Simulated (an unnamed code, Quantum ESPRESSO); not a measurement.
# Mode couplings of AlIr in the L11 ordering in a second program, part 4 of 6

Each step names its level of theory.

So far, highest frequency, solved or plainly interpolated (cm⁻¹): step 4 (phonons and couplings with ph.x: Methfessel–Paxton smearing …) 370. The relaxed cell has a = 2.804, c = 12.047 Å (conventional setting).

The structure was built from a prototype and need not be the compound's stable phase.

## Step 6: Second program, linear response: Methfessel–Paxton smearing of 0.2 eV

Level of this step: DFT LDA, scalar-relativistic, plane waves, GBRV ultrasoft pseudopotentials (Quantum ESPRESSO).

ph.x gives each mode's frequency and linewidth; λ of a mode follows from Gaussian double-delta sums over the k mesh, here at four widths.

The input, ph.in:

```
phonons and couplings
 &inputph
    prefix='x',
    outdir='./tmp',
    tr2_ph=1.0d-15,
    fildyn='x.dyn',
    fildvscf='dvscf',
    ldisp=.true.,
    nq1=2,
    nq2=2,
    nq3=2,
    electron_phonon='simple',
    el_ph_ngauss=0,
    el_ph_sigma=0.00734986,
    el_ph_nsigma=4,
    alpha_mix(1)=0.5,
    amass(1)=26.9815,
    amass(2)=192.217,
 /
```

The run is started by

```bash
OMP_NUM_THREADS=1 mpirun -n 4 ph.x -nk 4 -in ph.in > ph.x.log
```

What it wrote:

```text
[banner, memory and clock lines left out]
Program PHONON v.7.5

     ./tmp/x.save/

     IMPORTANT: XC functional enforced from input :
     Exchange-correlation= PZ
                           (   1   1   0   0   0   0   0)
     Any further DFT definition will be discarded
     Please, verify this is what you really want

     G-vector sticks info

     negative rho (up, down):  3.093E-01 0.000E+00
     Reading collected, re-writing distributed wavefunctions in ./tmp/

     Dynamical matrices for ( 2, 2, 2)  uniform grid of q-points
     (   4 q-points):
       N         xq(1)         xq(2)         xq(3)
       1   0.000000000   0.000000000   0.000000000
       2   0.260186650   0.260186650  -0.831626147
       3   0.520373300  -0.571439497  -0.571439497
       4  -0.311252847  -0.311252847  -0.311252847

     Number and degeneracy of irreps per q-point
       N         xq(1)         xq(2)         xq(3)   N irreps
       1   0.000000000   0.000000000   0.000000000       4
        1   1   2   2
       2   0.260186650   0.260186650  -0.831626147       6
     No degeneracy
       3   0.520373300  -0.571439497  -0.571439497       6
     No degeneracy
       4  -0.311252847  -0.311252847  -0.311252847       4
        1   2   1   2

     Saving dvscf to file. Distribute only q points, not irreducible representations.

     Calculation of q =    0.0000000   0.0000000   0.0000000

     phonons and couplings

     bravais-lattice index     =            0
     lattice parameter (alat)  =       8.1819  a.u.
     unit-cell volume          =     184.5249 (a.u.)^3
     number of atoms/cell      =            2
     number of atomic types    =            2
     kinetic-energy cut-off    =      30.0000  Ry
     charge density cut-off    =     240.0000  Ry
     convergence threshold     =      1.0E-15
     beta                      =       0.5000
     number of iterations used =            4
     Exchange-correlation= PZ
                           (   1   1   0   0   0   0   0)

     celldm(1)=    8.18185  celldm(2)=    0.00000  celldm(3)=    0.00000
     celldm(4)=    0.00000  celldm(5)=    0.00000  celldm(6)=    0.00000

     crystal axes: (cart. coord. in units of alat)
               a(1) = (  0.8408  0.3828  0.3828 )
               a(2) = (  0.3828  0.8408  0.3828 )
               a(3) = (  0.3828  0.3828  0.8408 )

     reciprocal axes: (cart. coord. in units 2 pi/alat)
               b(1) = (  1.6633 -0.5204 -0.5204 )
               b(2) = ( -0.5204  1.6633 -0.5204 )
               b(3) = ( -0.5204 -0.5204  1.6633 )

     Atoms inside the unit cell:

     Cartesian axes

     site n.  atom      mass           positions (alat units)
        1  Al     26.9815   tau(    1) = (    0.00000    0.00000    0.00000  )
        2  Ir    192.2170   tau(    2) = (    0.80321    0.80321    0.80321  )

     Computing dynamical matrix for
                    q = (   0.0000000   0.0000000   0.0000000 )

     13 Sym.Ops. (with q -> -q+G )

     G cutoff =  406.9628  (  11515 G-vectors)     FFT grid: ( 45, 45, 45)
     G cutoff =  203.4814  (   4095 G-vectors)  smooth grid: ( 30, 30, 30)

     number of k points=    65  Methfessel-Paxton smearing, width (Ry)=  0.0147

     PseudoPot. # 1 for Al read from file:
     ./pseudo/Al.upf
     Pseudo is Ultrasoft + core correction, Zval =  3.0
     Using radial grid of  893 points,  3 beta functions with:
                l(1) =   0
                l(2) =   1
                l(3) =   2
     Q(r) pseudized with  8 coefficients,  rinner =    0.900   0.900   0.900
                                                       0.900   0.900

     PseudoPot. # 2 for Ir read from file:
     ./pseudo/Ir.upf
     Pseudo is Ultrasoft + core correction, Zval = 15.0
     Using radial grid of  983 points,  7 beta functions with:
                l(1) =   0
                l(2) =   0
                l(3) =   1
                l(4) =   1
                l(5) =   1
                l(6) =   2
                l(7) =   2
     Q(r) pseudized with  8 coefficients,  rinner =    1.400   1.400   1.400
                                                       1.400   1.400

     Mode symmetry, D_3d (-3m)  point group:

     Atomic displacements:
     There are    4 irreducible representations

     Representation     1      1 modes -  To be done

     Representation     2      1 modes -  To be done

     Representation     3      2 modes -  To be done

     Representation     4      2 modes -  To be done

     Alpha used in Ewald sum =   2.4000

     negative rho (up, down):  3.093E-01 0.000E+00

     Representation #   1 mode #   1

     Self-consistent Calculation

     Pert. #  1: Fermi energy shift (Ry) =     0.0000E+00     0.0000E+00

      thresh= 1.000E-02 alpha_mix =  0.500 |ddv_scf|^2 =  1.516E-06

     Pert. #  1: Fermi energy shift (Ry) =     0.0000E+00     0.0000E+00

      thresh= 1.231E-04 alpha_mix =  0.500 |ddv_scf|^2 =  3.248E-07

     Pert. #  1: Fermi energy shift (Ry) =     0.0000E+00     0.0000E+00

      thresh= 5.699E-05 alpha_mix =  0.500 |ddv_scf|^2 =  6.539E-09

     Pert. #  1: Fermi energy shift (Ry) =     0.0000E+00     0.0000E+00

      thresh= 8.086E-06 alpha_mix =  0.500 |ddv_scf|^2 =  2.368E-11

     Pert. #  1: Fermi energy shift (Ry) =     0.0000E+00     0.0000E+00

      thresh= 4.866E-07 alpha_mix =  0.500 |ddv_scf|^2 =  9.837E-13

     Pert. #  1: Fermi energy shift (Ry) =     0.0000E+00     0.0000E+00

      thresh= 9.918E-08 alpha_mix =  0.500 |ddv_scf|^2 =  1.673E-14

     Pert. #  1: Fermi energy shift (Ry) =     0.0000E+00     0.0000E+00

      thresh= 1.293E-08 alpha_mix =  0.500 |ddv_scf|^2 =  2.182E-16

     End of self-consistent calculation

     Convergence has been achieved

     Representation #   2 mode #   2

     Self-consistent Calculation

     Pert. #  1: Fermi energy shift (Ry) =    -1.7647E-23     3.1347E-38

      thresh= 1.000E-02 alpha_mix =  0.500 |ddv_scf|^2 =  1.341E-04

     Pert. #  1: Fermi energy shift (Ry) =    -4.4116E-24     3.9183E-39

      thresh= 1.158E-03 alpha_mix =  0.500 |ddv_scf|^2 =  2.796E-05

     Pert. #  1: Fermi energy shift (Ry) =     0.0000E+00     0.0000E+00

      thresh= 5.288E-04 alpha_mix =  0.500 |ddv_scf|^2 =  7.781E-08

     Pert. #  1: Fermi energy shift (Ry) =     1.3786E-25     0.0000E+00

      thresh= 2.789E-05 alpha_mix =  0.500 |ddv_scf|^2 =  6.375E-10

     Pert. #  1: Fermi energy shift (Ry) =    -3.4466E-26     1.5306E-41

      thresh= 2.525E-06 alpha_mix =  0.500 |ddv_scf|^2 =  3.941E-11

     Pert. #  1: Fermi energy shift (Ry) =     1.7233E-26     0.0000E+00

      thresh= 6.278E-07 alpha_mix =  0.500 |ddv_scf|^2 =  6.533E-13

[...]
PseudoPot. # 2 for Ir read from file:
     ./pseudo/Ir.upf
     Pseudo is Ultrasoft + core correction, Zval = 15.0
     Using radial grid of  983 points,  7 beta functions with:
[...]
Q(r) pseudized with  8 coefficients,  rinner =    1.400   1.400   1.400
                                                       1.400   1.400

     atomic species   valence    mass     pseudopotential
     Al                3.00    26.98150     Al( 1.00)
     Ir               15.00   192.21700     Ir( 1.00)

     12 Sym. Ops., with inversion, found

   Cartesian axes

     site n.     atom                  positions (alat units)
         1        Al     tau(   1) = (   0.0000000   0.0000000   0.0000000  )
         2        Ir     tau(   2) = (   0.8032055   0.8032055   0.8032055  )

     number of k points=   130  Methfessel-Paxton smearing, width (Ry)=  0.0147

     Number of k-points >= 100: set verbosity='high' to print them.

     Dense  grid:    11515 G-vectors     FFT dimensions: (  45,  45,  45)

     Smooth grid:     4095 G-vectors     FFT dimensions: (  30,  30,  30)

     The potential is recalculated from file :
     ./tmp/_ph0/x.q_4/x.save/charge-density

     negative rho (up, down):  3.093E-01 0.000E+00
     Starting wfcs are   16 atomic +    2 random wfcs

     Band Structure Calculation
     Davidson diagonalization with overlap

     ethr =  5.56E-11,  avg # of iterations = 15.2

     End of band structure calculation

     Number of k-points >= 100: set verbosity='high' to print the bands.

     the Fermi energy is    17.2050 ev

     Writing config to output data dir ./tmp/_ph0/x.q_4/x.save/ :
     XML data file

     phonons and couplings

     bravais-lattice index     =            0
     lattice parameter (alat)  =       8.1819  a.u.
     unit-cell volume          =     184.5249 (a.u.)^3
     number of atoms/cell      =            2
     number of atomic types    =            2
     kinetic-energy cut-off    =      30.0000  Ry
     charge density cut-off    =     240.0000  Ry
     convergence threshold     =      1.0E-15
     beta                      =       0.5000
     number of iterations used =            4
     Exchange-correlation= PZ
                           (   1   1   0   0   0   0   0)

     celldm(1)=    8.18185  celldm(2)=    0.00000  celldm(3)=    0.00000
     celldm(4)=    0.00000  celldm(5)=    0.00000  celldm(6)=    0.00000

     crystal axes: (cart. coord. in units of alat)
               a(1) = (  0.8408  0.3828  0.3828 )
               a(2) = (  0.3828  0.8408  0.3828 )
               a(3) = (  0.3828  0.3828  0.8408 )

     reciprocal axes: (cart. coord. in units 2 pi/alat)
               b(1) = (  1.6633 -0.5204 -0.5204 )
               b(2) = ( -0.5204  1.6633 -0.5204 )
               b(3) = ( -0.5204 -0.5204  1.6633 )

     Atoms inside the unit cell:

     Cartesian axes

     site n.  atom      mass           positions (alat units)
        1  Al     26.9815   tau(    1) = (    0.00000    0.00000    0.00000  )
        2  Ir    192.2170   tau(    2) = (    0.80321    0.80321    0.80321  )

     Computing dynamical matrix for
                    q = (  -0.3112528  -0.3112528  -0.3112528 )

     13 Sym.Ops. (with q -> -q+G )

     G cutoff =  406.9628  (  11515 G-vectors)     FFT grid: ( 45, 45, 45)
     G cutoff =  203.4814  (   4095 G-vectors)  smooth grid: ( 30, 30, 30)

     number of k points=   130  Methfessel-Paxton smearing, width (Ry)=  0.0147

     PseudoPot. # 1 for Al read from file:
     ./pseudo/Al.upf
     Pseudo is Ultrasoft + core correction, Zval =  3.0
     Using radial grid of  893 points,  3 beta functions with:
[...]
l(3) =   2
     Q(r) pseudized with  8 coefficients,  rinner =    0.900   0.900   0.900
                                                       0.900   0.900

     PseudoPot. # 2 for Ir read from file:
     ./pseudo/Ir.upf
     Pseudo is Ultrasoft + core correction, Zval = 15.0
     Using radial grid of  983 points,  7 beta functions with:
                l(1) =   0
                l(2) =   0
                l(3) =   1
                l(4) =   1
                l(5) =   1
                l(6) =   2
                l(7) =   2
     Q(r) pseudized with  8 coefficients,  rinner =    1.400   1.400   1.400
                                                       1.400   1.400

     Mode symmetry, D_3d (-3m)  point group:

     Atomic displacements:
     There are    4 irreducible representations

     Representation     1      1 modes -  To be done

     Representation     2      2 modes -  To be done

     Representation     3      1 modes -  To be done

     Representation     4      2 modes -  To be done

     Alpha used in Ewald sum =   2.4000

     negative rho (up, down):  3.093E-01 0.000E+00

     Representation #   1 mode #   1

     Self-consistent Calculation

[...]
End of self-consistent calculation

     Convergence has been achieved

     Representation #   2 modes #   2   3

     Self-consistent Calculation

[...]
End of self-consistent calculation

     Convergence has been achieved

     Representation #   3 mode #   4

     Self-consistent Calculation

[...]
thresh= 4.973E-08 alpha_mix =  0.500 |ddv_scf|^2 =  2.019E-14

      thresh= 1.421E-08 alpha_mix =  0.500 |ddv_scf|^2 =  2.086E-16

     End of self-consistent calculation

     Convergence has been achieved

     Representation #   4 modes #   5   6

     Self-consistent Calculation

      thresh= 1.000E-02 alpha_mix =  0.500 |ddv_scf|^2 =  1.893E-08

      thresh= 1.376E-05 alpha_mix =  0.500 |ddv_scf|^2 =  3.997E-09

      thresh= 6.322E-06 alpha_mix =  0.500 |ddv_scf|^2 =  1.238E-11

      thresh= 3.518E-07 alpha_mix =  0.500 |ddv_scf|^2 =  1.476E-13

      thresh= 3.842E-08 alpha_mix =  0.500 |ddv_scf|^2 =  9.861E-15

      thresh= 9.930E-09 alpha_mix =  0.500 |ddv_scf|^2 =  7.098E-16

     End of self-consistent calculation

     Convergence has been achieved

     Number of q in the star =    1
     List of q in the star:
          1  -0.311252847  -0.311252847  -0.311252847

     Diagonalizing the dynamical matrix

     q = (   -0.311252847  -0.311252847  -0.311252847 )

 **************************************************************************
     freq (    1) =       1.167868 [THz] =      38.955879 [cm-1]
     freq (    2) =       1.167868 [THz] =      38.955879 [cm-1]
     freq (    3) =       4.106131 [THz] =     136.965804 [cm-1]
     freq (    4) =       5.864140 [THz] =     195.606648 [cm-1]
     freq (    5) =       5.864140 [THz] =     195.606648 [cm-1]
     freq (    6) =      11.085009 [THz] =     369.756113 [cm-1]
 **************************************************************************

     Mode symmetry, D_3d (-3m)  point group:

     freq (   1-   2) =         39.0  [cm-1]   --> E_g  L_3
     freq (   3-   3) =        137.0  [cm-1]   --> A_1g L_1
     freq (   4-   5) =        195.6  [cm-1]   --> E_u  L_3'
     freq (   6-   6) =        369.8  [cm-1]   --> A_2u L_2'

     Gaussian Broadening:   0.007 Ry, ngauss=   0
     DOS =  9.887590 states/spin/Ry/Unit Cell at Ef= 17.204013 eV
     double delta at Ef =567.817544
[...]
Gaussian Broadening:   0.015 Ry, ngauss=   0
     DOS = 10.328897 states/spin/Ry/Unit Cell at Ef= 17.198644 eV
     double delta at Ef =451.568884
[...]
Gaussian Broadening:   0.022 Ry, ngauss=   0
     DOS =  9.708781 states/spin/Ry/Unit Cell at Ef= 17.192984 eV
     double delta at Ef =321.450310
[...]
lambda(    5)=  0.0129   gamma=    4.11 GHz
     lambda(    6)=  0.0889   gamma=  101.29 GHz

     Gaussian Broadening:   0.029 Ry, ngauss=   0
     DOS =  8.924703 states/spin/Ry/Unit Cell at Ef= 17.188479 eV
     double delta at Ef =241.794134
     lambda(    1)=  0.8665   gamma=   10.07 GHz
     lambda(    2)=  0.8665   gamma=   10.07 GHz
     lambda(    3)=  0.0481   gamma=    6.92 GHz
     lambda(    4)=  0.0114   gamma=    3.35 GHz
     lambda(    5)=  0.0114   gamma=    3.35 GHz
     lambda(    6)=  0.0714   gamma=   74.75 GHz
```

Numbers from this step:

* highest frequency, solved or plainly interpolated: 369.8 cm⁻¹
* omega log against width: 8.417, 9.63, 10.11, 10.38 meV, at widths 0.1 to 0.4 eV

As ph.x prints them, no sum rule imposed; at the zone centre the sum is no linewidth. Double-delta sums:

| q1 | q2 | q3 | star | mode | omega (meV) | lambda_q, sigma 0.1 eV | lambda_q, sigma 0.2 eV | lambda_q, sigma 0.3 eV | lambda_q, sigma 0.4 eV | half width at sigma 0.2 (meV) |
| --- | --- | --- | --- | --- | --- | --- | --- | --- | --- | --- |
| 0 | 0 | 0 | 1 | 1 | -0.8526 | 0 | 0 | 0 | 0 | 0 |
| 0 | 0 | 0 | 1 | 2 | -0.8526 | 0 | 0 | 0 | 0 | 0 |
| 0 | 0 | 0 | 1 | 3 | -0.4126 | 0 | 0 | 0 | 0 | 0 |
| 0 | 0 | 0 | 1 | 4 | 23.41 | 0 | 1.00e-4 | 3.00e-4 | 7.00e-4 | 8.27e-5 |
| 0 | 0 | 0 | 1 | 5 | 23.41 | 0 | 1.00e-4 | 3.00e-4 | 7.00e-4 | 8.27e-5 |
| 0 | 0 | 0 | 1 | 6 | 44.21 | 0 | 0 | 3.00e-4 | 0.0011 | 4.14e-5 |
| 0 | 0 | -0.5 | 3 | 1 | 12.61 | 0.0926 | 0.0899 | 0.0826 | 0.0791 | 0.03408 |
| 0 | 0 | -0.5 | 3 | 2 | 13.77 | 0.1446 | 0.0621 | 0.0587 | 0.0631 | 0.02808 |
| 0 | 0 | -0.5 | 3 | 3 | 18.49 | 0.4332 | 0.3846 | 0.3274 | 0.2745 | 0.3136 |
| 0 | 0 | -0.5 | 3 | 4 | 31.31 | 0.0315 | 0.015 | 0.0132 | 0.0122 | 0.03507 |
| 0 | 0 | -0.5 | 3 | 5 | 42.73 | 0.3131 | 0.1208 | 0.0929 | 0.0879 | 0.5262 |
| 0 | 0 | -0.5 | 3 | 6 | 44.62 | 0.0213 | 0.0092 | 0.0085 | 0.0089 | 0.04367 |
| 0 | -0.5 | -0.5 | 3 | 1 | 9.224 | 1.676 | 1.016 | 0.7842 | 0.6486 | 0.2061 |
| 0 | -0.5 | -0.5 | 3 | 2 | 13.03 | 0.4099 | 0.137 | 0.0907 | 0.0738 | 0.05546 |
| 0 | -0.5 | -0.5 | 3 | 3 | 13.77 | 0.5115 | 0.393 | 0.3082 | 0.251 | 0.1777 |
| 0 | -0.5 | -0.5 | 3 | 4 | 29.32 | 0.0136 | 0.0107 | 0.0128 | 0.0136 | 0.02184 |
| 0 | -0.5 | -0.5 | 3 | 5 | 41.04 | 0.0082 | 0.0133 | 0.014 | 0.0133 | 0.05323 |
| 0 | -0.5 | -0.5 | 3 | 6 | 44.67 | 0.0013 | 0.0024 | 0.0032 | 0.0037 | 0.01133 |
| -0.5 | -0.5 | -0.5 | 1 | 1 | 4.83 | 4.779 | 1.657 | 1.097 | 0.8665 | 0.09223 |
| -0.5 | -0.5 | -0.5 | 1 | 2 | 4.83 | 4.779 | 1.657 | 1.097 | 0.8665 | 0.09223 |
| -0.5 | -0.5 | -0.5 | 1 | 3 | 16.98 | 0.1646 | 0.0645 | 0.0533 | 0.0481 | 0.04438 |
| -0.5 | -0.5 | -0.5 | 1 | 4 | 24.25 | 0.0214 | 0.0151 | 0.0129 | 0.0114 | 0.02113 |
| -0.5 | -0.5 | -0.5 | 1 | 5 | 24.25 | 0.0214 | 0.0151 | 0.0129 | 0.0114 | 0.02113 |
| -0.5 | -0.5 | -0.5 | 1 | 6 | 45.84 | 0.1143 | 0.1129 | 0.0889 | 0.0714 | 0.5658 |

Mean over the q mesh without its centre; few wavevectors enter, so none of the widths can be taken as converged. The coupling constant λ, lambda by Gaussian width:

| Gaussian width (eV) | coupling constant λ, lambda |
| --- | --- |
| 0.100 | 2.98 |
| 0.200 | 1.47 |
| 0.300 | 1.11 |
| 0.400 | 0.923 |

λ runs from 2.98 at 0.1 eV to 0.923 at 0.4 eV.

(Continued in part 5 of 6.)

[Logs are printed without paths, hosts, clocks, repeated set-up lines and the standing remarks that a program may print on its own settings, such as how far it seeks lower states.]

[Hosts, paths, dates, database ids (printed as entryN), source tags and the programs' standing remarks are cut or masked in the printed files.]
